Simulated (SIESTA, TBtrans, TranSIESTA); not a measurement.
## 11 atomic layers of ZnS(001), S-terminated, between Pt(100) leads (relaxed at zero bias, lead layers held): electron transport

Aim: how much does the transmission of 11 atomic layers of ZnS(001), S-terminated, between Pt(100) leads (relaxed at zero bias, lead layers held) hang on the level of theory, and what does each level cost? The current runs along the third cell vector; the first and last atoms are layers of the leads.

Program: SIESTA 5.4.2, TranSIESTA 5.4.2 and TBtrans 5.4.2. Level of theory: PBE, numerical atomic orbitals (DZP), PseudoDojo norm-conserving files converted to PSML; other levels are named step by step, in the first sound run; inputs show where later runs differ. Results are calculated unless marked as measured.

Most raw output is cut from this account.

## 1. Starting point

The cell holds 37 atoms: 26 Pt, 6 S and 5 Zn. Cell: a = 3.970 Å, b = 3.970 Å, c = 40.082 Å, α = 90.0°, β = 90.0°, γ = 90.0°. Regions: left electrode layer, 8 atoms (8 Pt); scattering region, 21 atoms (10 Pt, 6 S and 5 Zn); right electrode layer, 8 atoms (8 Pt). The structure's axis is c.

## 2. Relaxing the channel

The cell was put together by a script, and a conductance hangs on how the channel binds, so the channel relaxes first, in a cell of fixed length. The input lists the atoms that are held; the electrode layers are among them, since they must match the electrode run.

RELAX.fdf

```
SystemLabel RELAX
NumberOfAtoms 37
NumberOfSpecies 3
%block ChemicalSpeciesLabel
  1 78 Pt
  2 16 S
  3 30 Zn
%endblock ChemicalSpeciesLabel
LatticeConstant 1.0 Ang
%block LatticeVectors
  3.970000 0.000000 0.000000
  0.000000 3.970000 0.000000
  0.000000 0.000000 40.081613
%endblock LatticeVectors
AtomicCoordinatesFormat Ang
%block AtomicCoordinatesAndAtomicSpecies
  0.000000 0.000000 0.992500 1
  1.985000 1.985000 0.992500 1
  1.985000 0.000000 2.977500 1
  0.000000 1.985000 2.977500 1
  0.000000 0.000000 4.962500 1
  1.985000 1.985000 4.962500 1
  1.985000 0.000000 6.947500 1
  0.000000 1.985000 6.947500 1
  0.000000 0.000000 8.932500 1
  1.985000 1.985000 8.932500 1
  1.985000 0.000000 10.917500 1
  0.000000 1.985000 10.917500 1
  0.000000 0.000000 12.420788 2
  1.985000 0.000000 13.746292 3
  1.985000 1.985000 15.071796 2
  0.000000 1.985000 16.397299 3
  0.000000 0.000000 17.722803 2
  1.985000 0.000000 19.048307 3
  1.985000 1.985000 20.373810 2
  0.000000 1.985000 21.699314 3
  0.000000 0.000000 23.024818 2
  1.985000 0.000000 24.350322 3
  1.985000 1.985000 25.675825 2
  1.985000 0.000000 27.179113 1
  0.000000 1.985000 27.179113 1
  0.000000 0.000000 29.164113 1
  1.985000 1.985000 29.164113 1
  1.985000 0.000000 31.149113 1
  0.000000 1.985000 31.149113 1
  0.000000 0.000000 33.134113 1
  1.985000 1.985000 33.134113 1
  1.985000 0.000000 35.119113 1
  0.000000 1.985000 35.119113 1
  0.000000 0.000000 37.104113 1
  1.985000 1.985000 37.104113 1
  1.985000 0.000000 39.089113 1
  0.000000 1.985000 39.089113 1
%endblock AtomicCoordinatesAndAtomicSpecies
XC.Functional GGA
XC.Authors PBE
PAO.BasisSize DZP
PAO.EnergyShift 0.01 Ry
PAO.SplitNorm 0.15
Mesh.Cutoff 250 Ry
ElectronicTemperature 800 K
Spin non-polarized
MaxSCFIterations 70
SCF.MustConverge true
SCF.DM.Tolerance 0.001
SCF.H.Tolerance 0.01 eV
SCF.Mixer.Method Pulay
SCF.Mixer.Weight 0.05
SCF.Mixer.History 10
WriteMullikenPop 1
%block kgrid.MonkhorstPack
  5 0 0 0.0
  0 5 0 0.0
  0 0 1 0.0
%endblock kgrid.MonkhorstPack
Diag.ParallelOverK true
MD.TypeOfRun Broyden
MD.Steps 16
MD.MaxForceTol 0.08 eV/Ang
MD.MaxDispl 0.15 Ang
Geometry.Must.Converge false
WriteForces true
WriteMDXmol true
%block Geometry.Constraints
  atom [1 -- 8]
  atom [30 -- 37]
%endblock Geometry.Constraints
```

Command:

```console
$ OMP_NUM_THREADS=1 mpirun -n 4 siesta RELAX.fdf > relax.out
```

The job ended after 13 min (4 MPI ranks of Arm Neoverse V1, shared host; peak memory 1.3 GiB).

The steps of the relaxation:

```
step  energy less that of the first step (eV)
   1                                   0.0000
   2                                  -0.0594
   3                                  -0.1645
   4                                  -0.1993
   5                                  -0.2107
   6                                  -0.2194
```

The atoms that moved most (Å):

```
atom     dx     dy      dz  length
Pt12  0.000  0.000   0.141   0.141
Pt25  0.000  0.000  -0.139   0.139
Pt24  0.000  0.000   0.091   0.091
Pt11  0.000  0.000  -0.085   0.085
Pt26  0.000  0.000   0.069   0.069
Pt10  0.000  0.000  -0.058   0.058
 S13  0.000  0.000   0.051   0.051
 S23  0.000  0.000  -0.050   0.050
```

Final coordinates:

```xyz
37
Lattice="3.9700 0.0000 0.0000 0.0000 3.9700 0.0000 0.0000 0.0000 40.0816" Properties=species:S:1:pos:R:3 pbc="T T T"
Pt    0.0000    0.0000    0.9925
Pt    1.9850    1.9850    0.9925
Pt    1.9850    0.0000    2.9775
Pt    0.0000    1.9850    2.9775
Pt    0.0000    0.0000    4.9625
Pt    1.9850    1.9850    4.9625
Pt    1.9850    0.0000    6.9475
Pt    0.0000    1.9850    6.9475
Pt    0.0000    0.0000    8.9582
Pt    1.9850    1.9850    8.8745
Pt    1.9850    0.0000   10.8322
Pt    0.0000    1.9850   11.0585
S     0.0000    0.0000   12.4718
Zn    1.9850    0.0000   13.7785
S     1.9850    1.9850   15.0905
Zn    0.0000    1.9850   16.4082
S     0.0000    0.0000   17.7264
Zn    1.9850    0.0000   19.0481
S     1.9850    1.9850   20.3698
Zn    0.0000    1.9850   21.6882
S     0.0000    0.0000   23.0059
Zn    1.9850    0.0000   24.3193
S     1.9850    1.9850   25.6263
Pt    1.9850    0.0000   27.2705
Pt    0.0000    1.9850   27.0400
Pt    0.0000    0.0000   29.2329
Pt    1.9850    1.9850   29.1464
Pt    1.9850    0.0000   31.1531
Pt    0.0000    1.9850   31.1724
Pt    0.0000    0.0000   33.1341
Pt    1.9850    1.9850   33.1341
Pt    1.9850    0.0000   35.1191
Pt    0.0000    1.9850   35.1191
Pt    0.0000    0.0000   37.1041
Pt    1.9850    1.9850   37.1041
Pt    1.9850    0.0000   39.0891
Pt    0.0000    1.9850   39.0891
```

Numbers from this step:

```
free energy                            : -122600.7611 eV
Fermi energy                           : -1.962 eV
orbitals                               : 667
largest force component on a free atom : 0.0781 eV/Å
geometry steps                         : 7
```

The path lists 6 of the run's 7 geometries; the energy of the last one is missing from the table. From the first geometry to the last the energy changes by -0.229 eV.

## 3. Bulk run of the lead

This step: PBE, numerical atomic orbitals (DZP), PseudoDojo norm-conserving files converted to PSML; periodic bulk run (SIESTA 5.4.2).

System of this step: principal layer of the lead. It takes space group Fm-3m (No. 225, cubic). The conventional cell has a = 3.970 Å, b = 3.970 Å, c = 3.970 Å, α = 90.00°, β = 90.00°, γ = 90.00°. Nearest to Pt lie 12 Pt at 2.81 Å.

The half-infinite leads enter through self-energies, which come from the Hamiltonian of one bulk principal layer. This run also gives the lead's Fermi level, to which the junction is matched.

ELEC.fdf

```
SystemLabel ELEC
NumberOfAtoms 8
NumberOfSpecies 3
%block ChemicalSpeciesLabel
  1 78 Pt
  2 16 S
  3 30 Zn
%endblock ChemicalSpeciesLabel
LatticeConstant 1.0 Ang
%block LatticeVectors
  3.970000 0.000000 0.000000
  0.000000 3.970000 0.000000
  0.000000 0.000000 7.940000
%endblock LatticeVectors
AtomicCoordinatesFormat Ang
%block AtomicCoordinatesAndAtomicSpecies
  0.000000 0.000000 0.992500 1
  1.985000 1.985000 0.992500 1
  1.985000 0.000000 2.977500 1
  0.000000 1.985000 2.977500 1
  0.000000 0.000000 4.962500 1
  1.985000 1.985000 4.962500 1
  1.985000 0.000000 6.947500 1
  0.000000 1.985000 6.947500 1
%endblock AtomicCoordinatesAndAtomicSpecies
XC.Functional GGA
XC.Authors PBE
PAO.BasisSize DZP
PAO.EnergyShift 0.01 Ry
PAO.SplitNorm 0.15
Mesh.Cutoff 300 Ry
ElectronicTemperature 300 K
Spin non-polarized
MaxSCFIterations 200
SCF.MustConverge true
SCF.DM.Tolerance 0.0001
SCF.H.Tolerance 0.001 eV
SCF.Mixer.Method Pulay
SCF.Mixer.Weight 0.05
SCF.Mixer.History 10
WriteMullikenPop 1
%block kgrid.MonkhorstPack
  8 0 0 0.0
  0 8 0 0.0
  0 0 12 0.0
%endblock kgrid.MonkhorstPack
Diag.ParallelOverK true
TS.HS.Save true
TS.DE.Save true
```

Command:

```console
$ OMP_NUM_THREADS=1 mpirun -n 4 siesta ELEC.fdf > dzp.lead.out
```

It took 26 s on 4 MPI ranks; peak memory 0.83 GiB.

This step gave:

| Quantity | Value |
| --- | --- |
| free energy | -28419.9113 eV |
| Fermi energy | -2.060 eV |
| orbitals | 152 |
| largest coupling past the next principal layer | 0 eV |

SIESTA lists orbital radii in bohr. The longest on the lead's atoms, 6.39 bohr, is 3.38 Å, so two such orbitals overlap up to 6.77 Å; the nearest atoms of layers two apart are 10.12 Å apart. The projectors of the pseudopotentials let the Hamiltonian reach a little farther than the overlap.

The open system couples each principal layer to its neighbours alone. The stored Hamiltonian has no element past the next layer.

## 4. The junction at zero bias

This step: PBE, numerical atomic orbitals (DZP), PseudoDojo norm-conserving files converted to PSML; open system by non-equilibrium Green functions (TranSIESTA 5.4.2).

System of this step: 11 atomic layers of ZnS(001), S-terminated, between Pt(100) leads as built, then relaxed. The cell holds 37 atoms: 26 Pt, 6 S and 5 Zn. Its edges and angles: a = 3.970 Å, b = 3.970 Å, c = 40.082 Å, α = 90.0°, β = 90.0°, γ = 90.0°. Regions: left electrode layer, 8 atoms (8 Pt); scattering region, 21 atoms (10 Pt, 6 S and 5 Zn); right electrode layer, 8 atoms (8 Pt). The structure's axis is c.

The scattering region is made self-consistent with the leads attached; the density comes from a contour in the complex plane, and the charge is free to flow in or out.

DEV.fdf

```
SystemLabel DEV
NumberOfAtoms 37
NumberOfSpecies 3
%block ChemicalSpeciesLabel
  1 78 Pt
  2 16 S
  3 30 Zn
%endblock ChemicalSpeciesLabel
LatticeConstant 1.0 Ang
%block LatticeVectors
  3.970000 0.000000 0.000000
  0.000000 3.970000 0.000000
  0.000000 0.000000 40.081613
%endblock LatticeVectors
AtomicCoordinatesFormat Ang
%block AtomicCoordinatesAndAtomicSpecies
  0.000000 0.000000 0.992500 1
  1.985000 1.985000 0.992500 1
  1.985000 0.000000 2.977500 1
  0.000000 1.985000 2.977500 1
  0.000000 0.000000 4.962500 1
  1.985000 1.985000 4.962500 1
  1.985000 0.000000 6.947500 1
  0.000000 1.985000 6.947500 1
  -0.000000 -0.000000 8.958185 1
  1.985000 1.985000 8.874546 1
  1.985000 0.000000 10.832154 1
  -0.000000 1.985000 11.058549 1
  0.000000 -0.000000 12.471814 2
  1.985000 -0.000000 13.778493 3
  1.985000 1.985000 15.090525 2
  -0.000000 1.985000 16.408173 3
  -0.000000 0.000000 17.726401 2
  1.985000 -0.000000 19.048054 3
  1.985000 1.985000 20.369788 2
  0.000000 1.985000 21.688224 3
  0.000000 -0.000000 23.005889 2
  1.985000 0.000000 24.319309 3
  1.985000 1.985000 25.626265 2
  1.985000 0.000000 27.270520 1
  -0.000000 1.985000 27.039952 1
  -0.000000 0.000000 29.232923 1
  1.985000 1.985000 29.146361 1
  1.985000 0.000000 31.153056 1
  -0.000000 1.985000 31.172424 1
  0.000000 0.000000 33.134113 1
  1.985000 1.985000 33.134113 1
  1.985000 0.000000 35.119113 1
  0.000000 1.985000 35.119113 1
  0.000000 0.000000 37.104113 1
  1.985000 1.985000 37.104113 1
  1.985000 0.000000 39.089113 1
  0.000000 1.985000 39.089113 1
%endblock AtomicCoordinatesAndAtomicSpecies
XC.Functional GGA
XC.Authors PBE
PAO.BasisSize DZP
PAO.EnergyShift 0.01 Ry
PAO.SplitNorm 0.15
Mesh.Cutoff 300 Ry
ElectronicTemperature 300 K
Spin non-polarized
MaxSCFIterations 200
SCF.MustConverge true
SCF.DM.Tolerance 0.002
SCF.H.Tolerance 0.03 eV
TS.SCF.DM.Tolerance 0.0001
TS.SCF.H.Tolerance 2.205e-04 Ry
SCF.Mixer.Method Pulay
SCF.Mixer.Weight 0.05
SCF.Mixer.History 10
WriteMullikenPop 1
%block kgrid.MonkhorstPack
  8 0 0 0.0
  0 8 0 0.0
  0 0 2 0.0
%endblock kgrid.MonkhorstPack
%block TS.Elecs
  Left
  Right
%endblock TS.Elecs
%block TS.Elec.Left
  HS ELEC.TSHS
  DM-init bulk
  chemical-potential Left
  semi-inf-direction -A3
  electrode-position 1
  bulk true
  Eta 0.0001 eV
  Out-of-core false
  tbt.Out-of-core false
%endblock TS.Elec.Left
%block TS.Elec.Right
  HS ELEC.TSHS
  DM-init bulk
  chemical-potential Right
  semi-inf-direction +A3
  electrode-position end -1
  bulk true
  Eta 0.0001 eV
  Out-of-core false
  tbt.Out-of-core false
%endblock TS.Elec.Right
%block TS.ChemPots
  Left
  Right
%endblock TS.ChemPots
%block TS.ChemPot.Left
  mu V/2
  contour.eq
    begin
      C-Left
      T-Left
    end
%endblock TS.ChemPot.Left
%block TS.Contour.C-Left
  part circle
  from -150.0 eV + V/2 to -10 kT + V/2
  points 40
  method g-legendre
%endblock TS.Contour.C-Left
%block TS.Contour.T-Left
  part tail
  from prev to inf
  points 10
  method g-fermi
%endblock TS.Contour.T-Left
%block TS.ChemPot.Right
  mu -V/2
  contour.eq
    begin
      C-Right
      T-Right
    end
%endblock TS.ChemPot.Right
%block TS.Contour.C-Right
  part circle
  from -150.0 eV - V/2 to -10 kT - V/2
  points 40
  method g-legendre
%endblock TS.Contour.C-Right
%block TS.Contour.T-Right
  part tail
  from prev to inf
  points 10
  method g-fermi
%endblock TS.Contour.T-Right
TS.Elecs.Neglect.Principal true
TS.Contours.Eq.Pole 2.5 eV
%block TS.Contours.nEq
  neq
%endblock TS.Contours.nEq
%block TS.Contour.nEq.neq
  part line
  from -|V|/2 - 5 kT to |V|/2 + 5 kT
  delta 0.02 eV
  method mid-rule
%endblock TS.Contour.nEq.neq
Diag.ParallelOverK true
SaveElectrostaticPotential true
DM.UseSaveDM true
SolutionMethod transiesta
TS.Voltage 0 eV
TS.SCF.dQ.Converge false
TS.Contours.nEq.Eta 0.005 eV
```

Command:

```console
$ OMP_NUM_THREADS=1 mpirun -n 4 siesta DEV.fdf > dzp.scf0.out
```

Wall time 65 min (4 MPI ranks); peak memory 1.4 GiB.

This step gave:

```yaml
orbitals: 667
excess_charge_of_the_open_region: 0.00875 e
```

The open region is not held to a fixed charge; it ends 0.0088 electron over neutrality, which is small.

## 5. T(E) at 0 V

This step: PBE, numerical atomic orbitals (DZP), PseudoDojo norm-conserving files converted to PSML; open system by non-equilibrium Green functions (TBtrans 5.4.2).

T(E) comes from the Green function of the saved Hamiltonian with both leads attached, energy by energy.

TBT.fdf

```
TS.Voltage 0 eV
%block TBT.k
  14 0 0 0.0
  0 14 0 0.0
  0 0 1 0.0
%endblock TBT.k
%block TBT.Contour.line
  from -0.62 eV to 0.62 eV
  delta 0.04 eV
  method mid-rule
%endblock TBT.Contour.line
TBT.T.Bulk true
TBT.DOS.Gf true
TBT.T.Eig 0
TBT.Elecs.Eta 0.0001 eV
%include DEV.fdf
```

Command:

```console
$ OMP_NUM_THREADS=1 mpirun -n 4 tbtrans TBT.fdf > dzp.tbt0.out
```

Elapsed: 5.9 min, on 4 MPI ranks; peak memory 0.23 GiB.

Numbers from this step:

* transmission at the Fermi level: 0.002370
* open channels of the lead: 4.118
* conductance: 0.002630 G₀
* conductance per area: 1.29e12 S/m²

One spin. Table of transmission by energy, zero at the Fermi level:

energy (eV), transmission and a bar:
```
   -0.600     0.0011 
   -0.560     0.0011 
   -0.520     0.0011 
   -0.480     0.0012 
   -0.440     0.0012 
   -0.400     0.0012 
   -0.360     0.0013 
   -0.320     0.0013 
   -0.280     0.0014 
   -0.240     0.0015 #
   -0.200     0.0018 #
   -0.160     0.0017 #
   -0.120     0.0020 #
   -0.080     0.0024 ##
   -0.040     0.0020 #
    0.000     0.0024 ##
    0.040     0.0029 ##
    0.080     0.0045 ####
    0.120     0.0063 #######
    0.160     0.0068 #######
    0.200     0.0040 ####
    0.240     0.0241 ##############################
    0.280     0.0063 #######
    0.320     0.0061 ######
    0.360     0.0039 ####
    0.400     0.0027 ##
    0.440     0.0086 ##########
    0.480     0.0052 #####
    0.520     0.0048 #####
    0.560     0.0054 ######
    0.600     0.0063 #######
```

At the mean Fermi level; k in fractions of b1, b2. Transmission by k, the first 40 of 100 rows:

```
      k1       k2    weight         t
 -0.4286        0    0.0102   2.41e-4
 -0.3571        0    0.0102   4.83e-4
 -0.2857        0    0.0102  0.001149
 -0.2143        0    0.0102   4.04e-4
 -0.1429        0    0.0102   0.02401
-0.07143        0    0.0102   0.05352
       0        0  0.005102   0.05583
     0.5        0  0.005102   1.97e-4
 -0.4286  0.07143    0.0102   2.75e-4
 -0.3571  0.07143    0.0102   2.53e-4
 -0.2857  0.07143    0.0102   4.38e-4
 -0.2143  0.07143    0.0102   9.15e-4
 -0.1429  0.07143    0.0102   7.38e-4
-0.07143  0.07143    0.0102   0.01272
       0  0.07143    0.0102   0.05551
 0.07143  0.07143    0.0102   0.01272
  0.1429  0.07143    0.0102   7.38e-4
  0.2143  0.07143    0.0102   9.15e-4
  0.2857  0.07143    0.0102   4.38e-4
  0.3571  0.07143    0.0102   2.53e-4
  0.4286  0.07143    0.0102   2.75e-4
     0.5  0.07143    0.0102   3.58e-4
 -0.4286   0.1429    0.0102   2.91e-5
 -0.3571   0.1429    0.0102   2.49e-5
 -0.2857   0.1429    0.0102   1.02e-4
 -0.2143   0.1429    0.0102   1.29e-4
 -0.1429   0.1429    0.0102   4.62e-4
-0.07143   0.1429    0.0102   5.44e-4
       0   0.1429    0.0102   0.02328
 0.07143   0.1429    0.0102   5.44e-4
  0.1429   0.1429    0.0102   4.62e-4
  0.2143   0.1429    0.0102   1.29e-4
  0.2857   0.1429    0.0102   1.02e-4
  0.3571   0.1429    0.0102   2.49e-5
  0.4286   0.1429    0.0102   2.91e-5
     0.5   0.1429    0.0102   4.26e-5
 -0.4286   0.2143    0.0102   1.76e-5
 -0.3571   0.2143    0.0102   3.07e-5
 -0.2857   0.2143    0.0102   9.07e-5
 -0.2143   0.2143    0.0102   1.93e-4
```

Mulliken DOS an atom, one spin over height of the atomic layer and energy from the Fermi level.

Ten even steps from '_' (0.00 states/eV) to '@' (1.22 states/eV), each cell a mean:
```
::----__________________........
..::::__________________::::....
..::::__________________::::....
::::..__________________..::::..
--::..__________________..::::##
==--::__________________::--====
====::__________________::====++
++==::__________________::====++
%%++::__________________::++**##
%%++::__________________::++**%%
##++..__________________::++##%%
%%++..__________________::++##@@
%%**..__________________..**##@@
@@**..__________________..**%%@@
@@**..__________________..**%%@@
%%++..__________________..++##%%
##++..__________________..++####
##==..__________________..==****
**==..__________________..==**++
**==..__________________..==**++
**==..__________________..==**++
**==..__________________..==**++
```
Columns: height of the atomic layer (Å) from 8.92 to 31.2 (not evenly spaced); rows upwards: energy from the Fermi level (eV) from -0.6 to 0.6.

One spin. Table of open channels of the lead by energy, zero at the Fermi level:

```
energy (eV)  open channels of the lead
     -0.600                       4.26
     -0.560                       4.46
     -0.520                       4.26
     -0.480                       4.26
     -0.440                       4.26
     -0.400                       4.26
     -0.360                       4.38
     -0.320                       4.53
     -0.280                       4.67
     -0.240                       4.79
     -0.200                       5.02
     -0.160                       4.99
     -0.120                       4.89
     -0.080                       4.75
     -0.040                       4.44
      0.000                       4.12
      0.040                       3.74
      0.080                       3.53
      0.120                       3.07
      0.160                       2.80
      0.200                       2.47
      0.240                       2.45
      0.280                       2.37
      0.320                       2.37
      0.360                       1.88
      0.400                       1.86
      0.440                       1.87
      0.480                       1.58
      0.520                       1.58
      0.560                       1.58
      0.600                       1.62
```

One spin; device region. The density of states, device by energy, zero at the Fermi level; read off at these points:

```
energy (eV)  density of states, device (states/eV)
     -0.600                                   7.20
     -0.560                                   7.09
     -0.520                                   7.02
     -0.480                                   7.31
     -0.440                                   7.40
     -0.400                                   7.72
     -0.360                                   7.88
     -0.320                                   8.38
     -0.280                                   8.91
     -0.240                                   9.78
     -0.200                                   10.7
     -0.160                                   10.4
     -0.120                                   10.3
     -0.080                                   10.2
     -0.040                                   9.34
      0.000                                   10.2
      0.040                                   8.64
      0.080                                   9.15
      0.120                                   9.57
      0.160                                   7.64
      0.200                                   6.32
      0.240                                   6.87
      0.280                                   5.57
      0.320                                   5.48
      0.360                                   5.49
      0.400                                   3.85
      0.440                                   2.91
      0.480                                   3.20
      0.520                                   3.09
      0.560                                   2.59
      0.600                                   3.39
```

The conductance is 0.00263 G0. That is a thermal mean; T at the Fermi level itself gives 0.00237 G0, and T(E) is not smooth near it. By hand: With G0 = 2e²/h = 77.48 µS, G = 0.00263 × 77.48 µS = 0.204 µS, a resistance of 4.91 MΩ a cell. Per area that is a resistance of 0.773 Ω µm². The largest transmission lies at normal incidence, 0.056.

(Continued in part 2 of 2.)

[Logs are printed without paths, hosts, clocks, repeated set-up lines and the standing remarks that a program may print on its own settings, such as how far it seeks lower states.]

[Hosts, paths, dates, database ids (printed as entryN), source tags and the programs' standing remarks are cut or masked in the printed files.]
